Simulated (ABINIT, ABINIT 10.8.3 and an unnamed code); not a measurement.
**AlGaAs2 (zincblende [001] superlattice) (P-4m2): one GW calculation in two programs**

Aim: repeat a many-body step on AlGaAs2 (zincblende [001] superlattice) (P-4m2) in a second program.

Program: ABINIT 10.8.3 and the unnamed code. Level of theory: PBEsol and many-body steps on it, plane waves. Results are calculated unless marked as measured.

The structure was built from a prototype and need not be the compound's stable phase.

## (1) The starting structure

Symmetry: P-4m2, No. 115, tetragonal system. The conventional cell has a = 4.012 Å, b = 4.012 Å, c = 11.308 Å, α = 90.00°, β = 90.00°, γ = 90.00°. Nearest to Ga lie 4 As at 2.45 Å. Nearest to As lie 4 Ga at 2.45 Å. As has 2 Al at 2.45 Å and 2 Ga at 2.45 Å nearest. Nearest to Al lie 4 As at 2.45 to 2.46 Å. As has 4 Al at 2.46 Å nearest. It derives from GaAs. Farther neighbours are not listed.

The structure was relaxed with PBEsol. The structure type comes from a generator and need not be one that this composition takes. The runs that relaxed it are not among those shown.

## (2) Empty states on the mesh, 4×4×1 mesh, 396 bands

This step: ABINIT 10.8.3; DFT, PBEsol, plane waves, norm-conserving pseudopotentials.

The sums over transitions need many empty states on a uniform mesh; this step solves for them.

run.abi reads:

```
acell 3*1.0 Angstrom
rprim 
  4.012070640132 0.000000000000 0.000000000000
  0.000000000000 4.012070640132 0.000000000000
  0.000000000000 0.000000000000 11.307870973057
ntypat 3
znucl 31 33 13
natom 8
typat 1 2 1 2 3 2 3 2
xred 
  0.000000000000 0.000000000000 0.062888263453
  0.500000000000 0.000000000000 0.187500000000
  0.500000000000 0.500000000000 0.312111736547
  0.000000000000 0.500000000000 0.437186699053
  0.000000000000 0.000000000000 0.562163356889
  0.500000000000 0.000000000000 0.687500000000
  0.500000000000 0.500000000000 0.812836643111
  0.000000000000 0.500000000000 0.937813300947
pp_dirpath "pseudos"
pseudos "Ga.upf, As.upf, Al.upf"
ecut 45
ngkpt 4 4 1
nshiftk 1
shiftk 0 0 0
kptopt 1
chksymbreak 0
iscf -2
irdden 1
istwfk *1
nband 396
nbdbuf 36
tolwfr 1e-09
nstep 60
prtvol 0
indata_prefix "in"
outdata_prefix "out"
tmpdata_prefix "tmp"
```

Command:

```console
OMP_NUM_THREADS=1 mpirun -n 4 abinit run.abi > log
```

Numbers of over 12 decimals in the logs are rounded to 6 here.

The program printed:

```text
.Version 10.8.3 of ABINIT. v10.8.2 released Aug 2026.

 Symmetries : space group P-4 m 2 (#115); Bravais tP (primitive tetrag.)
[... echo of the input left out ...]
== DATASET  1 ==================================================================
-   mpi_nproc: 4, omp_nthreads: 1 (-1 if OMP is not activated)

--- !DatasetInfo
iteration_state: {dtset: 1, }
dimensions: {natom: 8, nkpt: 6, mband: 396, nsppol: 1, nspinor: 1, nspden: 1, mpw: 17765, }
cutoff_energies: {ecut:  45.0, pawecutdg:  -1.0, }
[...]
2.96443    2.96904    2.97077    2.97853    2.97853    2.98166    2.98532    2.98965
   2.98966    2.99303    2.99304    2.99980    2.99980    3.00775    3.03249    3.03585
   3.04796    3.04857    3.07531    3.07996
 prteigrs : prtvol=0 or 1, do not print more k-points.

== END DATASET(S) ==============================================================
================================================================================

 -outvars: echo values of variables after computation  --------
            nband         396
             nkpt           6
          spgroup         115
 [... the other variables as echoed above ...]

 Calculation completed.
```

On 4 MPI ranks of AMD EPYC 9R45, shared host.

Numbers from this step:

```yaml
gap: 1.055 eV
k_of_the_valence_top: 0, 0, 0
k_of_the_conduction_bottom: 0, 0, 0
least_direct_gap: 1.055 eV
k_points_computed: 6
lowest_point_of_the_top_converged_band_above_the_valence_top: 69.9629 eV
```

On this mesh the gap is 1.055 eV.

The density comes from a self-consistent run that is not shown.

## (3) Screening, 4×4×1 mesh, 188 bands, screening to 141.5 eV

The RPA dielectric matrix is built and inverted for each q.

This step: RPA screening on PBEsol, plane waves, norm-conserving pseudopotentials.

run.abi: that of step 2 with these lines changed.

```diff
@@ -26,10 +26,11 @@
 chksymbreak 0
-iscf -2
-irdden 1
 istwfk *1
-nband 396
-nbdbuf 36
-tolwfr 1e-09
-nstep 60
-prtvol 0
+occopt 1
+irdwfk 1
+optdriver 3
+nband 188
+ecuteps 5.2
+inclvkb 2
+awtr 1
+symchi 1
 indata_prefix "in"
```

The program printed:

```text
.Version 10.8.3 of ABINIT. v10.8.2 released Aug 2026.

 Symmetries : space group P-4 m 2 (#115); Bravais tP (primitive tetrag.)
[... echo of the input left out ...]
== DATASET  1 ==================================================================
-   mpi_nproc: 4, omp_nthreads: 1 (-1 if OMP is not activated)

--- !DatasetInfo
iteration_state: {dtset: 1, }
dimensions: {natom: 8, nkpt: 6, mband: 188, nsppol: 1, nspinor: 1, nspden: 1, mpw: 17765, }
cutoff_energies: {ecut:  45.0, pawecutdg:  -1.0, }
electrons: {nelect:   1.40000000E+02, charge:   0.00000000E+00, occopt:   1.00000000E+00, tsmear:   1.00000000E-02, }

 SCREENING: Calculation of the susceptibility and dielectric matrices

 Based on a program developped by R.W. Godby, V. Olevano, G. Onida, and L. Reining.
 Incorporated in ABINIT by V. Olevano, G.-M. Rignanese, and M. Torrent.
.Using double precision arithmetic ; gwpc =  8

[... cell and pseudopotentials left out ...]
--------------------------------------------------------------------------------

 ==== K-mesh for the wavefunctions ====
 Number of points in the irreducible wedge :     6
[... list of points left out ...]
 Together with  8 symmetry operations and time-reversal symmetry
 yields    16 points in the full Brillouin Zone.

 ==== Q-mesh for the screening function ====
 Number of points in the irreducible wedge :     6
[... list of points left out ...]
 Together with  8 symmetry operations and time-reversal symmetry
 yields    16 points in the full Brillouin Zone.

 setmesh: FFT mesh size selected  =    36x   36x   96
          total number of points  =       124416

 vcoul_init : cutoff-mode = AUXILIARY_FUNCTION
 q-points for optical limit:   1
     1)      0.000010    0.000020    0.000030

- screening: taking advantage of time-reversal symmetry
- Maximum band index for partially occupied states nbvw = 70
- Remaining bands to be divided among processors   nbcw = 118
- Number of bands treated by each node ~29

 Number of electrons calculated from density =  140.0000; Expected =  140.0000
 average of density, n =  0.113976
 r_s =    1.2795
 omega_plasma =   32.5658 [eV]

 calculating chi0 at frequencies [eV] :
  1    0.000000E+00    0.000000E+00
  2    0.000000E+00    3.256584E+01

--------------------------------------------------------------------------------
  q-point number  1        q = ( 0.000000, 0.000000, 0.000000) [r.l.u.]
--------------------------------------------------------------------------------
[... chi0 elements left out ...]
 For q-point:  0.000010 0.000020 0.000030
  dielectric constant =  24.1987
  dielectric constant without local fields =  26.2099

  Average fulfillment of the sum rule on Im[epsilon] for q-point    1 :     25.32  [%]
[... wings left out ...]
  q-point number  2        q = ( 0.250000, 0.000000, 0.000000) [r.l.u.]
--------------------------------------------------------------------------------
[... chi0 elements left out ...]
  Average fulfillment of the sum rule on Im[epsilon] for q-point    2 :     26.25  [%]

 [... 4 further q-points ...]
```

This step gave:

| Item | Value |
| --- | --- |
| ε∞ with local fields, on this mesh, along the program's q direction | 24.20 |
| the same without local fields | 26.21 |
| plasma frequency | 32.57 eV |
| plane waves in the screening matrix | 689 |

Local fields lower ε∞ by 8 %. On a Γ-centred mesh this coarse the value itself is usually too large, while a short band sum pulls it down.

## (4) ABINIT, norm-conserving, Godby-Needs plasmon pole

The self-energy is evaluated for the states that the input lists, and the levels follow from it, in one-shot runs by the linearised quasiparticle equation.

This step: G0W0 on PBEsol, plane waves, norm-conserving pseudopotentials.

run.abi: that of step 3 with these lines changed.

```diff
@@ -29,8 +29,15 @@
 irdwfk 1
-optdriver 3
+optdriver 4
 nband 188
+gwcalctyp 0
+ecutsigx 45
+symsigma 1
+nkptgw 1
+kptgw 
+  0.0000000000 0.0000000000 0.0000000000
+bdgw 
+  69 72
 ecuteps 5.2
-inclvkb 2
-awtr 1
-symchi 1
+irdscr 1
+ppmodel 1
 indata_prefix "in"
```

The program printed:

```text
.Version 10.8.3 of ABINIT. v10.8.2 released Aug 2026.

 Symmetries : space group P-4 m 2 (#115); Bravais tP (primitive tetrag.)
[... echo of the input left out ...]
== DATASET  1 ==================================================================
-   mpi_nproc: 4, omp_nthreads: 1 (-1 if OMP is not activated)

--- !DatasetInfo
iteration_state: {dtset: 1, }
dimensions: {natom: 8, nkpt: 6, mband: 188, nsppol: 1, nspinor: 1, nspden: 1, mpw: 17765, }
cutoff_energies: {ecut:  45.0, pawecutdg:  -1.0, }
electrons: {nelect:   1.40000000E+02, charge:   0.00000000E+00, occopt:   1.00000000E+00, tsmear:   1.00000000E-02, }

 SIGMA: Calculation of the GW corrections

 Based on a program developped by R.W. Godby, V. Olevano, G. Onida, and L. Reining.
 Incorporated in ABINIT by V. Olevano, G.-M. Rignanese, and M. Torrent.
.Using double precision arithmetic ; gwpc =  8

[... cell and pseudopotentials left out ...]
--------------------------------------------------------------------------------

 ==== K-mesh for the wavefunctions ====
 Number of points in the irreducible wedge :     6
[... list of points left out ...]
 Together with  8 symmetry operations and time-reversal symmetry
 yields    16 points in the full Brillouin Zone.

 ==== Q-mesh for screening function ====
 Number of points in the irreducible wedge :     6
[... list of points left out ...]
 Together with  8 symmetry operations and time-reversal symmetry
 yields    16 points in the full Brillouin Zone.

 vcoul_init : cutoff-mode = AUXILIARY_FUNCTION
 q-points for optical limit:   1
     1)      0.000010    0.000020    0.000030
 setmesh: FFT mesh size selected  =    54x   54x  144
          total number of points  =       419904

 Number of electrons calculated from density =  140.0000; Expected =  140.0000
 average of density, n =  0.113976
 r_s =    1.2795
 omega_plasma =   32.5658 [eV]

 === KS Band Gaps ===
  >>>> For spin  1
   Minimum direct gap =   1.0545 [eV], located at k-point      :   0.0000  0.0000  0.0000
   Fundamental gap    =   1.0545 [eV], Top of valence bands at :   0.0000  0.0000  0.0000
                                       Bottom of conduction at :   0.0000  0.0000  0.0000
 SIGMA fundamental parameters:
 PLASMON POLE MODEL  1
 number of plane-waves for SigmaX                17765
 number of plane-waves for SigmaC and W            689
 number of plane-waves for wavefunctions         17765
 number of bands                                   188
 number of independent spin polarizations            1
 number of spinorial components                      1
 number of k-points in IBZ                           6
 number of q-points in IBZ                           6
 number of symmetry operations                       8
 number of k-points in BZ                           16
 number of q-points in BZ                           16
 number of frequencies for dSigma/dE                 9
 frequency step for dSigma/dE [eV]                0.25
 number of omega for Sigma on real axis              0
 max omega for Sigma on real axis  [eV]           0.00
 zcut for avoiding poles [eV]                     0.10

 EPSILON^-1 parameters (SCR file):
 dimension of the eps^-1 matrix on file            689
 dimension of the eps^-1 matrix used               689
 number of plane-waves for wavefunctions         17765
 number of bands                                   188
 number of q-points in IBZ                           6
 number of frequencies                               2
 number of real frequencies                          1
 number of imag frequencies                          1

 matrix elements of self-energy operator (all in [eV])

 Perturbative Calculation

--- !SelfEnergy_ee
iteration_state: {dtset: 1, }
kpoint     : [   0.000,    0.000,    0.000, ]
spin       : 1
KS_gap     :    1.055
QP_gap     :    1.726
Delta_QP_KS:    0.671
data: !SigmaeeData |
     Band     E0 <VxcDFT>   SigX SigC(E0)      Z dSigC/dE  Sig(E)    E-E0       E
       69   5.075 -13.777 -15.384   1.702   0.789  -0.268 -13.703   0.075   5.150
       70   5.075 -13.777 -15.384   1.702   0.789  -0.268 -13.703   0.075   5.150
       71   6.130 -13.319  -9.260  -3.122   0.796  -0.256 -12.573   0.746   6.876
       72   6.394  -9.397  -5.538  -3.482   0.803  -0.246  -9.094   0.303   6.697

== END DATASET(S) ==============================================================
================================================================================

 -outvars: echo values of variables after computation  --------
           etotal      0.0000000000E+00
            nband         188
             nkpt           6
          spgroup         115
 [... the other variables as echoed above ...]

 Calculation completed.
```

This step gave:

- G0W0 gap on the points computed: 1.547 eV
- starting gap on the mesh: 1.055 eV
- k of the valence top: 0, 0, 0
- k of the conduction bottom: 0, 0, 0
- Z at the valence top: 0.789
- Z at the conduction bottom: 0.803
- least direct G0W0 gap on the computed points: 1.547 eV

The gap on the mesh goes from 1.05 eV to 1.55 eV, a correction of +0.49 eV.

## (5) the unnamed code, norm-conserving, Godby-Needs plasmon pole

This step: unnamed code; G0W0 on PBEsol, plane waves, norm-conserving pseudopotentials.

Now the one-shot GW correction: screening in the RPA, then the self-energy of the levels asked for.

input.yaml reads:

```yaml
crystal:
  lattice:
    - [4.0120706401, 0.0, 0.0]
    - [0.0, 4.0120706401, 0.0]
    - [0.0, 0.0, 11.3078709731]
  atoms:
    - { symbol: Ga, position: [0.0, 0.0, 0.0628882635] }
    - { symbol: As, position: [0.5, 0.0, 0.1875] }
    - { symbol: Ga, position: [0.5, 0.5, 0.3121117365] }
    - { symbol: As, position: [0.0, 0.5, 0.4371866991] }
    - { symbol: Al, position: [0.0, 0.0, 0.5621633569] }
    - { symbol: As, position: [0.5, 0.0, 0.6875] }
    - { symbol: Al, position: [0.5, 0.5, 0.8128366431] }
    - { symbol: As, position: [0.0, 0.5, 0.9378133009] }
kpoints:
  mp_grid: { grid: [4, 4, 1] }
hamiltonian:
  xc: pbesol
  pseudopotentials: { kind: nc, accuracy: stringent }
scf:
  occupations: { method: fixed }
gw:
  n_empty_bands: 118
  ecut_chi: 141.5
  qp_bands: [v2, c2]
  qp_kpoints: [[0.0, 0.0, 0.0]]
  screening: { model: godby_needs }
  pair_densities: pseudo
  plasmon_pole_fit_frequency: 32.5658
basis:
  ecutwfc: 1224.51
```

Command:

```console
dft run input.yaml --threads 4 --pin off --max-ram 17510MiB --backend cpu --events-out ev --progress --plain --runs-dir out
```

The program printed:

```text
Warning: basis.ecutwfc = 1224.51 eV is below the records' recommended 1551.049016 eV, and the density's cutoff is lower with it unless basis.ecutrho_ratio is high enough to keep the records' density cutoff: compare with a run at a higher cutoff
Warning: basis.ecutrho_ratio 4 (ecutrho = 4898.04 eV, dense FFT grid 48×48×135): the grid does not resolve the core-correction charge of As (measure 0.11 e/Å^2.5); warned from 0.08. The energy and each atom's force then go with where the atoms sit on the grid: [figures from the program's tests cut] If this deck is also warned that a cutoff or its ratio is below what is recommended, mend that before anything below. First try basis.xc_grid, which is 1 on this run (the dense grid itself), where it is not refused (2, then 3). Above 1 the core-correction charge is laid on the exchange–correlation grid, and this warning is never given, whether or not the level is enough: [rest of the remark cut]
Engine: dft, x86_64-unknown-linux-gnu
Pseudopotentials: kind: nc
Pseudopotential: Ga, nc, valence charge 21, recommended cutoff 1551.049016 eV (normal), Ga.nc.paw (PseudoDojo's, or run here from an input of PseudoDojo's; its table is named by hamiltonian.pseudopotentials.accuracy)
Pseudopotential: As, nc, valence charge 23, recommended cutoff 1414.992085 eV (normal), As.nc.paw (PseudoDojo's, or run here from an input of PseudoDojo's; its table is named by hamiltonian.pseudopotentials.accuracy)
Pseudopotential: Al, nc, valence charge 3, recommended cutoff 544.227725 eV (normal), Al.nc.paw (PseudoDojo's, or run here from an input of PseudoDojo's; its table is named by hamiltonian.pseudopotentials.accuracy)
Functional definition: PBEsol
  exchange = pbesol_x
  correlation = pbesol_c
Crystal: 8 atoms, lattice volume = 182.020 Å³
Basis set: ecut = 1224.51 eV, 17765 PW (Γ)
Bands: 84, of which v1, the nominal top of the filled ones, is band 70 counted from 1 (69 counted from 0)
Symmetry: 8 space group operations
Space group: P-4m2 (ITA 115), of the structure as read, at distance tolerance 5.7e-5 Å
k-points: 6 of 16
Non-local potential: Ga, projectors of the file, l = 0: 2, l = 1: 2, l = 2: 2
Non-local potential: As, projectors of the file, l = 0: 2, l = 1: 2, l = 2: 2
Non-local potential: Al, projectors of the file, l = 0: 2, l = 1: 2, l = 2: 2
Initial density: superposition of atomic densities (chi_scale 0.1, normalization cell, long waves kept (reshape's long-wave potential 0.49 eV rms))
Initial wavefunctions: pseudopotential atomic-orbital guess
Functional: x = pbesol(κ = 0.804, μ = 0.123457), c = pbesol(β = 0.046)
SCF iter   1: F=—  HF=-46832.284873 eV  |F-HF|=—  |Δ(HF+E_count)|=         —  Δρ=5.00e-2  dr2=4.89e0  ethr=3.10e-3  ⟨swp⟩=4.8  Hψ=1505  notcnv=0  defer=70
preconditioner: auto → Resta (q_TF=auto, 2.612 Å⁻¹)  ε∞=3.0  [insulator: Δε(μ)=0.945 eV  Ē_g=14.114 eV  n_scr=56 (ndim 8)  ℏωp=19.8 eV  f_vac=0.027  ε∞_Penn≈3.0]
SCF iter   2: F=—  HF=-46831.195844 eV  |F-HF|=—  |Δ(HF+E_count)|=    1.09e0  Δρ=2.30e-2  dr2=7.86e-1  ethr=3.10e-3  ⟨swp⟩=2.3  Hψ=601  notcnv=0  defer=70
SCF iter   3: F=—  HF=-46831.070210 eV  |F-HF|=—  |Δ(HF+E_count)|=   1.26e-1  Δρ=1.05e-2  dr2=1.79e-1  ethr=5.62e-4  ⟨swp⟩=2.8  Hψ=774  notcnv=0  defer=72
SCF iter   4: F=—  HF=-46831.044813 eV  |F-HF|=—  |Δ(HF+E_count)|=   2.54e-2  Δρ=5.28e-3  dr2=2.65e-2  ethr=1.28e-4  ⟨swp⟩=2.2  Hψ=738  notcnv=0  defer=72
SCF iter   5: F=—  HF=-46831.039800 eV  |F-HF|=—  |Δ(HF+E_count)|=   5.01e-3  Δρ=9.25e-4  dr2=1.08e-3  ethr=1.89e-5  ⟨swp⟩=2.7  Hψ=845  notcnv=0  defer=72
SCF iter   6: F=—  HF=-46831.040779 eV  |F-HF|=—  |Δ(HF+E_count)|=   9.79e-4  Δρ=3.10e-4  dr2=1.25e-4  ethr=7.69e-7  ⟨swp⟩=2.7  Hψ=784  notcnv=0  defer=72
SCF iter   7: F=—  HF=-46831.040878 eV  |F-HF|=—  |Δ(HF+E_count)|=   9.91e-5  Δρ=8.65e-5  dr2=6.17e-6  ethr=8.90e-8  ⟨swp⟩=2.0  Hψ=743  notcnv=0  defer=64
SCF iter   8: F=—  HF=-46831.040880 eV  |F-HF|=—  |Δ(HF+E_count)|=   2.47e-6  Δρ=1.97e-5  dr2=3.00e-7  ethr=4.41e-9  ⟨swp⟩=2.0  Hψ=880  notcnv=0  defer=55
SCF iter   9: F=-46831.040880 eV  HF=-46831.040880 eV  |F-HF|=6.33e-9  |Δ(HF+E_count)|=   6.76e-8  Δρ=3.30e-6  dr2=1.38e-8  ethr=7.14e-11  ⟨swp⟩=12.0  Hψ=2436  notcnv=0
SCF 1 converged in 9 iterations: F = -46831.040880 eV  dr2 = 1.38e-8
NSCF: frozen V_eff on 6 k-points
G₀W₀ screening: q 1/6
[... further progress lines ...]
NSCF: frozen V_eff on 1 k-points
NSCF: frozen V_eff on 1 k-points
[...]
SCF converged after 9 iterations
Free energy (F): -46831.040880 eV
Harris-Foulkes:  -46831.040880 eV  (|F-HF|=6.33e-9)
Internal energy: -46831.040880 eV  (E = F + TS)
E sigma→0 (E₀):  -46831.040880 eV
Fermi energy:    8.243034 eV
--- Per-component energies (eV) ---
  E_band       = -6926.045528
  E_kinetic    = 21407.648578
  E_local      = -57714.247124  (includes V_loc(G=0)·N_el)
  E_nonlocal   = -11477.521903
  E_hartree    = 22972.799091
  E_xc         = -4419.867902
  E_vxc        = -5087.520529  (∫ρ·V_xc dr)
  E_ewald      = -17599.851620
  E_smearing   = -0.000000  (= −TS)
  E_closure    = -0.000000  (closes the sum)
  Σ components = -46831.040880   (vs F -46831.040880, Δ=0.00e0)
--- Band table (eV; the first three rows and the last of 6) ---
  k-point 0: bands = [... 66 lower, 6.7162, 8.2402, 8.2430, 8.2430, 9.2961, 9.5589, 10.0298, 10.5076, ... 10 higher]
  k-point 1: bands = [... 66 lower, 6.9394, 6.9608, 7.0540, 8.0193, 10.1889, 10.5871, 10.8086, 11.2393, ... 10 higher]
  k-point 2: bands = [... 66 lower, 7.2588, 7.2681, 7.2742, 7.2754, 9.6460, 9.6769, 11.2675, 11.2695, ... 10 higher]
  k-point 5: bands = [... 66 lower, 5.8127, 5.8205, 5.8219, 5.8219, 9.5464, 9.5821, 10.1177, 10.1177, ... 10 higher]
--- G₀W₀: ω_p = 32.5658 eV, 16 q-points, 118 empty bands' worth ---
  eigenvalues of the whole cell's RPA ε∞ on this k-mesh (on a slab, of 1 + 4πα/V) = 22.1053, 24.7206, 24.7206; static W/v taken at q = 0 is 0.042543
  GN-PPA: 1004220/7637921 pairs with Re ω̃² < 0 across q-mesh
    ik  band        ε_KS         Σx   Σc(E_QP)       V_xc       Z   E_QP_lin       E_QP  E_QP is
     0    69      8.2430   -15.5383     1.7570   -13.7766  0.7856     8.2383     8.2383  root
     0    70      8.2430   -15.5383     1.7570   -13.7766  0.7856     8.2383     8.2383  root
     0    71      9.2961    -9.2681    -3.3555   -13.3162  0.7936     9.9919     9.9887  root
     0    72      9.5589    -5.5518    -3.5912    -9.3993  0.8005     9.8156     9.8151  root
```

Wall time 20 s (4 threads); peak memory 3.2 GiB.

The column dr2 measures how far the density is from self-consistency, as an energy; F and HF (Harris–Foulkes) agree once it is small.

This step gave:

```
G0W0 gap on the points computed : 1.577 eV
starting gap on the mesh        : 1.053 eV
Z at the valence top            : 0.7856
Z at the conduction bottom      : 0.8005
k of the valence top            : 0, 0, 0
k of the conduction bottom      : 0, 0, 0
gap by the linearised equation  : 1.577 eV
```

Against G0W0 in ABINIT (4×4×1 mesh, 188 bands, screening to 141.5 eV, Godby-Needs plasmon pole), the gap moves by +0.030 eV.

(Part 1 of 2 ends here.)

[Paths, hosts, dates, memory and timing lines, banners, echoed tables and standing remarks are left out of the program output.]

[Logs are printed without paths, hosts, clocks, repeated set-up lines and the standing remarks that a program may print on its own settings, such as how far it seeks lower states.]

[Runs of the session that timed out or met a known fault of the program may be left out.]

[Hosts, paths, dates, database ids (printed as entryN), source tags and the programs' standing remarks are cut or masked in the printed files.]

[G0W0 gaps are taken among the corrected bands and points alone; a level outside them can change the order at an edge.]

[Where the unnamed code stands beside ABINIT at settings called matched, ABINIT's density can come from a denser mesh and the files from another edition; pairs whose starting gaps differed by over 0.03 eV were left out, so agreement reads better than it is.]
